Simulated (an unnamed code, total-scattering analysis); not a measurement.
# Assigning the peaks of a pair distribution function

The sample: aqueous ZnCl2 (30 H2O, 2 Zn2+ and 4 Cl-; O 31.2, H 62.5, Zn 2.1, Cl 4.2 atom %) at 330 K, fixed volume (mean pressure 0.3 GPa), ρ₀ = 0.0946 Å⁻³. The data come from ab initio molecular dynamics with the unnamed code (revPBE-D3(BJ), plane waves, PAW default files, Langevin thermostat, no spin, fixed volume, H with the mass of D). The average runs over 0.70 ps of 96 atoms, so shells between rare elements are rough. Mean temperature 325 K, largest m.s.d. 1.05 Å², energy drift -4 meV an atom (last third less first, no steady trend), Langevin friction 10 ps⁻¹; the first quarter of the run is discarded. Start: last frame of a classical run of this cell at the same density and temperature. So short a stretch relaxes bonds and nearest shells but still remembers its start. It is a liquid as far as so short a run tells.

S(Q) is the Faber–Ziman total, Σ ci cj fi fj (Sij − 1)/⟨f⟩² + 1. Below 4 Å⁻¹ the partials are summed on the cell's own reciprocal vectors (from 0.62 Å⁻¹) and folded with a Gaussian of σ = 0.14 Å⁻¹; above it they are transforms of g(r) out to 6.8 Å, tapered over the last 40 %. The fold lowers sharp peaks, and with so few vectors their positions are good to about 0.1 Å⁻¹. X-rays take neutral-atom form factors, neutrons coherent lengths (O 5.8037, H 6.6681, Zn 5.68, Cl 9.5792 fm). Hydrogen is taken as deuterium. G(r) = 4πrρ₀[g(r) − 1] carries the resolution of a Lorch-windowed transform up to 20 Å⁻¹. The patterns are simulated, not measured. The cell is small: beyond half the box only the part of each shell inside it is counted, and low-Q values rest on few vectors.

X-ray, Q (Å⁻¹) and value: 0.6 -0.37, 0.9 0.02, 1.2 -0.07, 1.5 0.23, 1.8 0.45, 2.1 0.50, 2.4 1.09, 2.7 1.28, 3.0 1.65, 3.3 1.28, 3.6 1.00, 3.9 0.94, 4.2 1.03, 4.5 1.02, 4.8 0.79, 5.1 0.65, 5.4 0.71, 5.7 0.92, 6.0 1.22, 6.3 1.41, 6.6 1.26, 6.9 0.92, 7.2 0.77, 7.5 0.86, 7.8 0.96, 8.1 0.98, 8.4 1.01, 8.7 1.07, 9.0 1.09, 9.3 1.05, 9.6 1.00, 9.9 0.98, 10.2 0.98, 10.5 0.99, 10.8 0.98, 11.1 0.96, 11.4 0.97, 11.7 1.00, 12.0 1.04

neutron, Q (Å⁻¹) and value: 0.6 0.16, 0.9 0.20, 1.2 0.32, 1.5 0.65, 1.8 1.56, 2.1 1.56, 2.4 1.54, 2.7 1.17, 3.0 0.94, 3.3 0.78, 3.6 0.82, 3.9 0.87, 4.2 0.89, 4.5 0.85, 4.8 0.79, 5.1 0.78, 5.4 0.83, 5.7 0.90, 6.0 0.96, 6.3 1.00, 6.6 1.02, 6.9 1.03, 7.2 1.04, 7.5 1.08, 7.8 1.13, 8.1 1.15, 8.4 1.14, 8.7 1.13, 9.0 1.12, 9.3 1.08, 9.6 1.02, 9.9 0.97, 10.2 0.93, 10.5 0.90, 10.8 0.87, 11.1 0.86, 11.4 0.88, 11.7 0.91, 12.0 0.95

G(r):

```tsv
r (Å)	X-ray	neutron
0.6	-0.41	-0.77
0.7	-0.41	-0.92
0.8	-0.39	0.20
0.9	-0.38	2.26
1.0	-0.46	2.98
1.1	-0.65	1.38
1.2	-0.89	-0.83
1.3	-1.14	-1.61
1.4	-1.39	-0.99
1.5	-1.61	-0.34
1.6	-1.79	-0.33
1.7	-2.02	-0.78
1.8	-2.20	-1.23
1.9	-1.87	-1.35
2.0	-0.65	-1.14
2.1	0.93	-0.87
2.2	1.98	-0.69
2.3	2.08	-0.65
2.4	1.38	-0.73
2.5	0.40	-0.79
2.6	-0.38	-0.68
2.7	-0.78	-0.48
2.8	-0.77	-0.32
2.9	-0.37	-0.13
3.0	0.50	0.18
3.1	1.43	0.54
3.2	1.75	0.81
3.3	1.27	0.92
3.4	0.37	0.88
3.5	-0.46	0.77
3.6	-1.01	0.65
3.7	-1.33	0.52
3.8	-1.44	0.38
3.9	-1.33	0.25
4.0	-0.82	0.17
4.1	0.01	0.15
4.2	0.74	0.17
4.3	0.94	0.14
4.4	0.65	0.06
4.5	0.27	-0.03
4.6	0.06	-0.07
4.7	-0.01	-0.08
4.8	0.04	-0.04
4.9	0.25	0.01
5.0	0.58	0.05
5.1	0.68	0.00
5.2	0.33	-0.13
5.3	-0.25	-0.24
5.4	-0.70	-0.26
5.5	-0.94	-0.19
5.6	-1.01	-0.08
5.7	-0.79	-0.03
5.8	-0.13	-0.04
5.9	0.72	-0.09
6.0	1.29	-0.13
```

Q: Assign the low-r maxima. Which coordination numbers can be read off, and what are they?

Each pair enters with the weight ci cj fi fj (2 − δij)/⟨f⟩², taking f = Z for X-rays at Q = 0: H–H 0.02 / 0.41; O–H 0.16 / 0.36; O–O 0.31 / 0.08; O–Cl 0.18 / 0.03; O–Zn 0.16 / 0.01; H–Cl 0.04 / 0.08; Zn–Cl 0.04 / 0.00; H–Zn 0.04 / 0.02 (X-ray / neutron).

| radiation | maximum (Å) | G (Å⁻²) | pairs that make it (share of the curvature of G, each pair at the same resolution) |
| --- | --- | --- | --- |
| X-ray | 2.26 | 2.17 | O–Zn 79 %, Zn–Cl 19 % |
| X-ray | 3.19 | 1.77 | O–Cl 83 % |
| X-ray | 4.28 | 0.95 | O–Zn 55 %, Zn–Cl 28 %, O–O 13 % |
| neutron | 0.98 | 3.08 | O–H 100 % |
| neutron | 1.55 | -0.25 | H–H 100 % |
| neutron | 3.31 | 0.92 | O–H 67 %, O–Cl 29 % |

The first neutron peak is mostly one pair, so its area estimates the neighbours: ∫ r [G + 4πρ₀r] dr from 0.53 to 1.26 Å is 1.15, and times c(H)/weight = 0.625/0.358 gives 2.0 H around each O; the count from the coordinates is 2.00.

From the coordinates:

| pair | first peak (Å) | g there | first minimum (Å) | g there | neighbours | kind |
| --- | --- | --- | --- | --- | --- | --- |
| O–H | 0.98 | 30.0 | 1.26 | 0.00 | 2.0 H per O, 1.0 O per H | within molecules |
| H–H | 1.55 | 3.7 | 1.84 | 0.10 | 1.0 | within molecules |
| O–Zn | 2.15 | 9.1 | 2.84 | 0.00 | 0.3 Zn per O, 4.5 O per Zn | between molecules |
| H–Cl | 2.22 | 2.5 | 2.84 | 0.54 | 0.3 Cl per H, 4.1 H per Cl | between molecules |
| Zn–Cl | 2.34 | 17.9 | 2.98 | 0.00 | 1.5 Cl per Zn, 0.8 Zn per Cl | between molecules |
| O–O | 2.80 | 2.4 | 3.74 | 0.72 | 6.0 | between molecules |
| O–Cl | 3.19 | 4.2 | 3.96 | 0.58 | 1.1 Cl per O, 8.1 O per Cl | between molecules |

Distances within molecules give the sharpest pair functions, and with hydrogen they rule the neutron S(Q) at high Q: O–H 0.98 Å and H–H 1.55 Å (first peaks only). Between molecules or ions, shells with a clear end include O–Zn at 2.15 Å (0.3 Zn per O, 4.5 O per Zn) and Zn–Cl at 2.34 Å (1.5 Cl per Zn, 0.8 Zn per Cl). Zn holds 4.5 O and 1.5 Cl in its first shell, 6.0 in all; contact pairs exchange slowly and may come from the start. On the last frame 90 % of the H on O, N or F point at an acceptor of another molecule or at an anion within hydrogen-bond range (2.35 Å to O, N, F; 2.85 Å to Cl, Br, I).

Run time: 68 min on 4 threads of Arm Neoverse V1, shared host (unnamed code, dynamics of 920 steps, revPBE-D3(BJ), ZnH30Cl2O15, 96 atoms, k-mesh 1×1×1, cutoff 420 eV).

[Logs are printed without paths, hosts, clocks, repeated set-up lines and the standing remarks that a program may print on its own settings, such as how far it seeks lower states.]
